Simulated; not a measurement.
# Simulated STM of Ta2NOF MXene, 2 layers, AA, part 2 of 3

Aim: Tersoff-Hamann images and vacuum spectra of Ta2NOF MXene, 2 layers, AA.

Plane-wave DFT, LDA, built-in PAW (the session's first sound run).

So far. Step 2 (Relaxing the slab): The lattice constant a goes from 3.155 to 3.112 Å.

### 3. Band densities for the images

This step: plane-wave DFT, LDA, built-in PAW; Tersoff-Hamann images.

In the Tersoff-Hamann model the current follows the density of the states between the Fermi level and the bias, at the tip's place. That density is a faint tail, so the mesh is dense, empty bands are added and converged tightly, and narrow windows give the spectrum.

The cell differs from the one that the last finished run ended in (c 55.602 → 28.435 Å).

The input, input.yaml:

```yaml
crystal:
  lattice:
    - [3.1119044746, 0.0, 0.0]
    - [-1.5559522373, 2.6949883292, 0.0]
    - [0.0, 0.0, 28.4351812031]
  atoms:
    - { symbol: F, position: [0.3333333333, 0.6666666667, 0.2989254733] }
    - { symbol: Ta, position: [0.6666666667, 0.3333333333, 0.3474699536] }
    - { symbol: "N", position: [0.0, 0.0, 0.3839487168] }
    - { symbol: Ta, position: [0.3333333333, 0.6666666667, 0.4257442198] }
    - { symbol: O, position: [0.6666666667, 0.3333333333, 0.4625387467] }
    - { symbol: F, position: [0.3333333333, 0.6666666667, 0.5389080244] }
    - { symbol: Ta, position: [0.6666666667, 0.3333333333, 0.5860139292] }
    - { symbol: "N", position: [0.0, 0.0, 0.622960362] }
    - { symbol: Ta, position: [0.3333333333, 0.6666666667, 0.6648147049] }
    - { symbol: O, position: [0.6666666667, 0.3333333333, 0.7010745267] }
kpoints:
  mp_grid: { grid: [24, 24, 1] }
hamiltonian:
  xc: lda
scf:
  occupations: { method: fermi_dirac, width: 0.05 }
  convergence: { dr2_threshold: 1.0e-09 }
  n_extra_bands: 18
efield:
  axis: 3
  dipole_correction: true
  ramp_position: 0.97
  ramp_width: 0.06
output:
  band_densities:
    - { e_range: [-1.2, 0] }
    - { e_range: [-2.0, 0] }
    - { e_range: [-2.8, 0] }
    - { e_range: [0, 1.2] }
    - { e_range: [0, 2.0] }
    - { e_range: [0, 2.8] }
    - { e_range: [-3.0, -2.8] }
    - { e_range: [-2.8, -2.6] }
    - { e_range: [-2.6, -2.4] }
    - { e_range: [-2.4, -2.2] }
    - { e_range: [-2.2, -2.0] }
    - { e_range: [-2.0, -1.8] }
    - { e_range: [-1.8, -1.6] }
    - { e_range: [-1.6, -1.4] }
    - { e_range: [-1.4, -1.2] }
    - { e_range: [-1.2, -1.0] }
    - { e_range: [-1.0, -0.8] }
    - { e_range: [-0.8, -0.6] }
    - { e_range: [-0.6, -0.4] }
    - { e_range: [-0.4, -0.2] }
    - { e_range: [-0.2, 0.0] }
    - { e_range: [0.0, 0.2] }
    - { e_range: [0.2, 0.4] }
    - { e_range: [0.4, 0.6] }
    - { e_range: [0.6, 0.8] }
    - { e_range: [0.8, 1.0] }
    - { e_range: [1.0, 1.2] }
    - { e_range: [1.2, 1.4] }
    - { e_range: [1.4, 1.6] }
    - { e_range: [1.6, 1.8] }
    - { e_range: [1.8, 2.0] }
    - { e_range: [2.0, 2.2] }
    - { e_range: [2.2, 2.4] }
    - { e_range: [2.4, 2.6] }
    - { e_range: [2.6, 2.8] }
    - { e_range: [2.8, 3.0] }
  band_residual_tolerance: 0.0001
  dos: { projected: true, e_range: [-5, 4] }
  write_potential: true
  write_density: true
  volumetric_format: npy
basis:
  ecutwfc: "600 eV"
```

Command:

```sh
$ dft run input.yaml --threads 2 --pin off --max-ram 3072MiB --backend cpu --events-out ev --progress --plain --runs-dir out
```

Numbers of over 12 decimals in the logs are rounded to 6 here.

The log of the run:

```text
[...]
Crystal: 10 atoms, lattice volume = 238.473 Å³
Basis set: ecut = 600 eV, 8009 PW (Γ)
Bands: 62, of which v1, the nominal top of the filled ones, is band 44 counted from 1 (43 counted from 0)
Symmetry: 6 space group operations
[...]
k-points: 61 of 576 (time reversal used)
[...]
SCF iter   1: F=—  HF=-42184.036622 eV  |F-HF|=—  |Δ(HF+E_count)|=         —  Δρ=1.42e-2  dr2=7.76e-1  ethr=1.77e-3  p=-0.068 e·Å  D=-5.13e-2 V/Å  ΔV_dip=1.46 eV  dr2_dipole=1.43e-1  V_vac-E_F(+/−)=5.80/4.35 eV  ⟨swp⟩=8.6  Hψ=18829  notcnv=0  defer=277
efield: sawtooth ramp at fractional position 0.9700 (set: `efield.ramp_position`, or a place that a band, a saddle search or an elastic batch's reference lends), width 0.0600; the density the first Hamiltonian is built on has a dipole p = -0.068 e·Å; the dipole correction subtracts the counter field D = -5.13e-2 V/Å, which shifts the + side's vacuum level by +1.46 eV against the − side's; the planar-averaged density in the ramp window peaks in size at 4.2e-5 e/Å³
[...]
SCF iter   2: F=—  HF=-42184.052714 eV  |F-HF|=—  |Δ(HF+E_count)|=   1.61e-2  Δρ=1.59e-2  dr2=6.77e-1  ethr=8.82e-4  p=-0.038 e·Å  D=-2.91e-2 V/Å  ΔV_dip=0.83 eV  dr2_dipole=8.34e-2  V_vac-E_F(+/−)=4.93/4.10 eV  ⟨swp⟩=3.0  Hψ=7354  notcnv=0  defer=434
[...]
SCF iter  10: F=-42183.926910 eV  HF=-42183.926910 eV  |F-HF|=9.46e-11  |Δ(HF+E_count)|=   2.81e-9  Δρ=3.92e-7  dr2=2.59e-10  ethr=1.14e-12  p=-0.059 e·Å  D=-4.50e-2 V/Å  ΔV_dip=1.28 eV  dr2_dipole=3.78e-14  V_vac-E_F(+/−)=5.22/3.94 eV  ⟨swp⟩=20.8  Hψ=19676  notcnv=0
SCF 1 converged in 10 iterations: F = -42183.926910 eV  dr2 = 2.59e-10
[...]
NSCF: frozen V_eff on 15 k-points
efield: sawtooth ramp at fractional position 0.9700 (kept from the solve that this one continues, or follows in the run), width 0.0600; the density the first Hamiltonian is built on has a dipole p = -0.059 e·Å; the dipole correction subtracts the counter field D = -4.50e-2 V/Å, which shifts the + side's vacuum level by +1.28 eV against the − side's; the planar-averaged density in the ramp window peaks in size at 1.9e-6 e/Å³
[...]
SCF converged after 10 iterations
Free energy (F): -42183.926910 eV
[...]
Internal energy: -42183.907521 eV  (E = F + TS)
E sigma→0 (E₀):  -42183.917215 eV
Entropy (-TS):   -0.019390 eV (-1.939 meV/atom)
Fermi energy:    5.391945 eV
Dipole field:    D = -0.045002 V/Å  (p = -0.059307 e·Å, saw-weighted, corrected)
Work function:   Φ+ = 5.2239 eV   Φ− = 3.9442 eV
Levels:          The Fermi level and band energies are counted from a zero that moves with the ramp; work functions are not
[...]
--- Band table (eV; the first three rows and the last of 61) ---
  k-point 0: bands = [... 40 lower, 3.6611, 3.6611, 3.7082, 3.7082, 4.7151, 4.8603, 6.2471, 6.4920, ... 14 higher]
  k-point 1: bands = [... 40 lower, 3.6135, 3.6662, 3.7018, 3.7511, 4.7387, 4.8781, 6.2333, 6.4937, ... 14 higher]
  k-point 2: bands = [... 40 lower, 3.4876, 3.5510, 3.8219, 3.8766, 4.7802, 4.8920, 6.2473, 6.4732, ... 14 higher]
  k-point 60: bands = [... 40 lower, 4.2352, 4.3932, 4.5663, 4.6378, 4.9289, 5.1023, 7.2088, 7.4123, ... 14 higher]
--- Band densities, each state counted as filled ---
  window                                       electrons  max residual (eV)  cut levels
  e_range: [-1.2, 0]                            2.923611             4.6e-6           0
  e_range: [-2, 0]                              4.791667             4.6e-6           0
  e_range: [-2.8, 0]                            7.479167             4.6e-6           0
  e_range: [0, 1.2]                             3.083333             4.9e-5           0
  e_range: [0, 2]                               9.909722             4.9e-5           0
  e_range: [0, 2.8]                            17.006944             4.9e-5           0
  e_range: [-3, -2.8]                           0.468750             3.6e-6           0
  e_range: [-2.8, -2.6]                         0.687500             3.7e-6           0
  e_range: [-2.6, -2.4]                         0.604167             3.8e-6           0
  e_range: [-2.4, -2.2]                         0.604167             3.9e-6           0
  e_range: [-2.2, -2]                           0.791667             3.8e-6           0
  e_range: [-2, -1.8]                           0.458333             3.8e-6           0
  e_range: [-1.8, -1.6]                         0.347222             3.4e-6           0
  e_range: [-1.6, -1.4]                         0.625000             3.6e-6           0
  e_range: [-1.4, -1.2]                         0.437500             3.7e-6           0
  e_range: [-1.2, -1]                           0.486111             3.4e-6           0
  e_range: [-1, -0.8]                           0.326389             3.5e-6           0
  e_range: [-0.8, -0.6]                         0.447917             3.9e-6           0
  e_range: [-0.6, -0.4]                         0.739583             3.7e-6           0
  e_range: [-0.4, -0.2]                         0.486111             3.7e-6           0
  e_range: [-0.2, 0]                            0.437500             4.6e-6           0
  e_range: [0, 0.2]                             0.416667             3.8e-5           0
  e_range: [0.2, 0.4]                           0.375000             4.7e-5           0
  e_range: [0.4, 0.6]                           0.437500             4.9e-5           0
  e_range: [0.6, 0.8]                           0.354167             3.3e-5           0
  e_range: [0.8, 1]                             0.690972             3.5e-5           0
  e_range: [1, 1.2]                             0.809028             3.3e-5           0
  e_range: [1.2, 1.4]                           2.114583             3.4e-5           0
  e_range: [1.4, 1.6]                           1.909722             2.9e-5           0
  e_range: [1.6, 1.8]                           1.670139             3.5e-5           0
  e_range: [1.8, 2]                             1.131944             3.2e-5           0
  e_range: [2, 2.2]                             1.302083             3.4e-5           0
  e_range: [2.2, 2.4]                           2.309028             3.4e-5           0
  e_range: [2.4, 2.6]                           2.194444             3.5e-5           0
  e_range: [2.6, 2.8]                           1.291667             3.0e-5           0
  e_range: [2.8, 3]                             1.902778             3.4e-5           0
```

Run time: 5 min. Hardware: 2 threads of Arm Neoverse N1, shared host; peak memory 1.7 GiB; 9.8 min of CPU time.

Numbers from this step:

* energy at zero smearing: -42183.9172 eV
* work function, upper face: 5.224 eV
* work function, lower face: 3.944 eV
* dipole along the normal: -0.05931 e·Å
* decay constant at -1.2 V: 1.365 Å⁻¹
* decay constant at -2 V: 1.407 Å⁻¹
* decay constant at -2.8 V: 1.494 Å⁻¹
* decay constant at +1.2 V: 1.220 Å⁻¹
* decay constant at +2 V: 1.086 Å⁻¹
* decay constant at +2.8 V: 0.9126 Å⁻¹
* step between the vacuum levels: 1.280 eV

Tip height over the top atom over a1 and a2. Constant current at the density 9.080e-07 e/Å^3, sample bias +1.2 V.

Values in Å, 12 rows by 16 columns, each cell a mean:
```
3.38 3.39 3.42 3.46 3.49 3.51 3.53 3.54 3.54 3.52 3.50 3.48 3.44 3.41 3.39 3.37
3.41 3.43 3.46 3.49 3.52 3.54 3.55 3.55 3.54 3.52 3.50 3.47 3.44 3.42 3.40 3.40
3.45 3.48 3.50 3.52 3.54 3.55 3.56 3.55 3.54 3.52 3.50 3.48 3.45 3.44 3.43 3.44
3.49 3.51 3.53 3.55 3.56 3.56 3.56 3.55 3.54 3.52 3.51 3.49 3.47 3.47 3.47 3.48
3.52 3.53 3.54 3.55 3.56 3.56 3.56 3.55 3.54 3.53 3.51 3.50 3.50 3.50 3.50 3.51
3.53 3.54 3.54 3.55 3.55 3.55 3.54 3.54 3.53 3.53 3.52 3.52 3.52 3.52 3.52 3.53
3.53 3.53 3.53 3.53 3.53 3.53 3.53 3.53 3.53 3.53 3.53 3.53 3.53 3.53 3.53 3.53
3.51 3.50 3.50 3.50 3.50 3.50 3.51 3.52 3.53 3.53 3.53 3.53 3.53 3.53 3.52 3.51
3.47 3.46 3.46 3.46 3.47 3.48 3.50 3.51 3.52 3.53 3.53 3.53 3.52 3.51 3.50 3.48
3.43 3.42 3.42 3.43 3.45 3.47 3.49 3.51 3.52 3.53 3.53 3.52 3.51 3.49 3.46 3.44
3.39 3.38 3.40 3.42 3.45 3.48 3.50 3.52 3.53 3.53 3.52 3.51 3.48 3.46 3.43 3.40
3.37 3.37 3.40 3.43 3.46 3.49 3.51 3.53 3.53 3.53 3.51 3.49 3.46 3.43 3.40 3.37
```
Columns: a1 from 0 to 0.96; rows upwards: a2 from 0 to 0.96.

Tip height over the top atom over a1 and a2. Constant current at the density 6.113e-05 e/Å^3, sample bias +2.8 V.

Ten even steps from '_' (3.492 Å) to '@' (3.510 Å):
```
::::::------==++++++**********++++++==------::::::
::::----==++++++****************++++++==----::::::
::----==++++****##############****++++==----::::::
----==++++**######%%%%%%%%######**++++==----::::::
----++++**####%%%%%%%%%%%%%%####**++++----::::::::
--==++**####%%%%@@@@@@@@%%%%####**++==----::::::--
--++++**##%%%%@@@@@@@@@@%%%%##**++++----::::::::--
==++**####%%@@@@@@@@@@@@%%####**++==----::::::----
==++**##%%%%@@@@@@@@@@%%%%##**++==----::::::::----
++****##%%%%@@@@@@@@%%%%##****++----::::::::::----
++****##%%%%@@@@@@%%%%##****++----::::....::::----
++****##%%%%%%%%%%%%##****++----::..........::----
++****####%%%%%%####****++==--::............::--==
++****############****++----::......__......::----
++++****######****++++----::....________....::----
==++++********++++==----::....__________....::----
==++++++++++++++==----::......________......::----
--==++++++++==------::::....__________....::::----
----======--------::::........____........::::----
--------------::::::::..................::::::::--
----------::::::::::::::............::::::::::::::
::::::::::::::::::::::::::::::::::::::::::::::::::
::::::::::::::::------------------------::::::::::
::::::::::::--------------==--------------::::::::
::::::::--------====++++++++++++====--------::::::
```
Columns: a1 from 0 to 0.96; rows upwards: a2 from 0 to 0.96.

Tip height over the top atom over a1 and a2. Constant current at the density 3.037e-06 e/Å^3, sample bias -2.8 V.

Ten even steps from '_' (3.42 Å) to '@' (3.60 Å):
```
......::::::------==============------::::::......
....::::::::::::----------------::::::::::::......
::::::::::::::::::::::::::::::::::::::::::::::::::
::::::::::::....................::::::::::::::::::
--::::::::..........__..........::::::::----------
----::::......____________......::::--------------
----::::....______________....::::----============
==----::....____________....::----====++++++++++==
====--::....__________....::--====++++********++++
++==--::..____________..::--==++++****######****++
++==--::....______....::--==++****############****
++==--::....____....::--==++**####%%%%%%%%%%####**
++==--::..........::--==++**####%%%%@@@@%%%%####**
++==--::........::--==++**##%%%%@@@@@@@@@@%%%%##**
++==--::......::--==++**####%%@@@@@@@@@@@@%%####**
==--::::::::::::--==++**##%%@@@@@@@@@@@@@@%%##**++
==--::::::::::--==++**##%%%%@@@@@@@@@@@@%%%%##**++
----::::::::----==++**##%%@@@@@@@@@@@@@@%%##**++==
--::::::::::--==++**####%%@@@@@@@@@@@@%%####**++==
--::::::::----==++**####%%%%@@@@@@%%%%####**++==--
::::::::::----==++**####%%%%%%%%%%%%####**++==----
::....::::----==++****######%%######****++==----::
......::::----==++++****########****++++==----::::
......::::----====++++**********++++====----::::..
......::::------====++++++++++++====------::::....
```
Columns: a1 from 0 to 0.96; rows upwards: a2 from 0 to 0.96.

Tip height over the top atom over a1 and a2. Constant current at the density 1.302e-06 e/Å^3, sample bias -2 V.

Ten even steps from '0' (3.41 Å) to '9' (3.58 Å):
```
0001123445555555443211000
0011223444555544432211000
1112233344444443332211100
1122233344444433322211111
2223333334443333332222222
3333333333333333333333333
4443333333333333444444444
4444433333333444445555555
5544443333344445555666655
5554443333444555666777666
6554443334445566777777776
6554433334455677888888877
6554433344556778889988877
6544333344567788999998877
5543333345567889999998876
5443333445678899999998876
4433233445678899999988765
4322223455678999999987655
3222223456778999999877654
2111123456778899988776543
1111123456778888887765432
1001123456678888876654321
0000123455677777765543210
0000123455667776655432100
0001123445566665544321100
```
Columns: a1 from 0 to 0.96; rows upwards: a2 from 0 to 0.96.

Density over a1 and a2. Constant height 3.5 Å over the top atom, sample bias -2 V.

Ten even steps from '0' (1.03 × 1e-6 e/Å³) to '9' (1.68 × 1e-6 e/Å³):
```
0000112334444444332110000
0001122333444433322110000
0011122333333333221110000
1111222333333332221111111
1122222233333222222111111
2222222222222222222222222
3333322222222233333333333
3333332222223333334444444
4433332222233334445555554
5443332222333445556666655
5443332223334455667777665
5443332233344566777877766
5443322233445677888888776
5433322333456778899988776
5433222334556789999998765
4332222334567889999988765
3322222334567899999987654
3221122345677899999877654
2111112345678899998876543
1111112345677889887765432
1000112345677888877654321
0000112345667777766543211
0000112345566776655432110
0000112344556665544321100
0000112334555555433211000
```
Columns: a1 from 0 to 0.96; rows upwards: a2 from 0 to 0.96.

Local density of states 4 A over the top atom against energy, zero at the Fermi level; values in e/(Å³ eV):

```
energy (eV)  mean over the cell  over O (atom 10)  over Ta (atom 9)  over N (atom 8)
      -2.90              1.1e-7            1.8e-7            4.4e-8           1.0e-7
      -2.50              3.5e-7            4.7e-7            2.4e-7           3.3e-7
      -2.10              6.2e-7            7.2e-7            5.6e-7           5.9e-7
      -1.70              4.3e-8            6.1e-8            3.5e-8           3.4e-8
      -1.30              1.1e-7            1.3e-7            1.1e-7           9.2e-8
      -0.90              1.0e-7            1.3e-7            1.0e-7           7.8e-8
      -0.50              5.2e-7            5.9e-7            5.0e-7           4.8e-7
      -0.10              8.1e-8            1.1e-7            8.3e-8           4.6e-8
       0.10              1.0e-7            1.3e-7            1.2e-7           6.0e-8
       0.50              9.9e-8            1.3e-7            1.3e-7           4.4e-8
       0.90              2.0e-7            2.1e-7            2.6e-7           1.3e-7
       1.30              1.3e-6            8.7e-7            1.8e-6           1.3e-6
       1.70              3.4e-6            3.2e-6            3.8e-6           3.3e-6
       2.10              4.1e-6            4.1e-6            4.0e-6           4.1e-6
       2.50              5.6e-5            5.6e-5            5.6e-5           5.6e-5
       2.90              5.6e-5            5.6e-5            5.6e-5           5.6e-5
```

States from 0 to 2 eV. Planar mean of the window's density against height over the top atom:

```
height over the top atom (Å)  planar mean of the window's density (e/Å³)
                        1.50                                     0.00107
                        1.75                                      5.3e-4
                        2.00                                      2.7e-4
                        2.25                                      1.4e-4
                        2.50                                      7.6e-5
                        2.75                                      4.1e-5
                        3.00                                      2.3e-5
                        3.25                                      1.3e-5
                        3.50                                      7.4e-6
                        3.75                                      4.2e-6
                        4.00                                      2.5e-6
                        4.25                                      1.4e-6
                        4.50                                      8.4e-7
                        4.75                                      5.0e-7
                        5.00                                      3.0e-7
                        5.25                                      1.8e-7
                        5.50                                      1.1e-7
                        5.75                                      6.3e-8
                        6.00                                      3.8e-8
                        6.25                                      2.3e-8
                        6.50                                      1.4e-8
                        6.75                                      8.6e-9
```

Projected DOS per atom over height of the atomic layer and energy from the Fermi level. Layers: F Ta N Ta O F Ta N Ta O from below.

Ten even steps from '_' (0.00 states/eV) to '@' (2.21 states/eV), each cell a mean:
```
__==__::____==__::__
__==__::____==__::__
__##__**____##__##__
__%%..%%..__@@..@@..
__##..%%..__++__**..
__**..**____##..##__
__@@::##____%%..##__
__==__::____--__..__
__::__..____::__..__
__::__..____::__..__
__--__..____--__..__
__::__..____::__..__
__::__..____::__..__
__::__::____::__::__
__::__..____--__..__
__--__....__--__....
__::__....__::__....
____________________
____________________
____________________
____________________
____..__--____..__==
```
Columns: height of the atomic layer (Å) from 8.5 to 19.9 (not evenly spaced); rows upwards: energy from the Fermi level (eV) from -4.97 to 3.92.

Band density in the ca plane at fractional y = 0.333, with atoms of Ta and O within 0.2 Å of it.

Ten steps, logarithmic in the rise over the least value, from '0' (0.00 Å⁻³) to '9' (0.16 Å⁻³), each cell a mean:
```
65544432112457888766543433100000000000000000
65347764223689889876435776310000000000000000
65358885223699889986436887410000000000000000
65346763213588888876435665310000000000000000
66543322112357887766554332100000000000000000
46765311011235766554676421000000000000000000
36875311011135655543687531000000000000000000
56764211011246776555665421000000000000000000
```
Columns run along c (16.0 Å, from fractional 0.40 to 0.96 of the cell), rows up along a (3.1 Å). Atoms in or near the plane, at fractional coordinates: O at (0.46, 0.67), Ta at (0.59, 0.67), O at (0.70, 0.67).

Band density in the ca plane at fractional y = 0.333, with atoms of Ta and O within 0.2 Å of it.

Ten steps, logarithmic in the rise over the least value, from '0' (0.00 Å⁻³) to '9' (0.22 Å⁻³), each cell a mean:
```
00000000000000012468998776654443211246899877
00000000000000013689889876535786322468988987
00000000000000013699889986437997422479988997
00000000000000013589999876535776322368999987
00000000000000012467998776654443211246898877
00000000000000011246776655776531111124677665
00000000000000011135665543687531111123566554
00000000000000011246776666776432101124677666
```
Columns run along c (16.0 Å, from fractional 0.08 to 0.65 of the cell), rows up along a (3.1 Å). Atoms in or near the plane, at fractional coordinates: Ta at (0.35, 0.67), O at (0.46, 0.67), Ta at (0.59, 0.67).

(Continued in part 3 of 3.)

[Logs are printed without paths, hosts, clocks, repeated set-up lines and the standing remarks that a program may print on its own settings, such as how far it seeks lower states.]

[Hosts, paths, dates, database ids (printed as entryN), source tags and the programs' standing remarks are cut or masked in the printed files.]
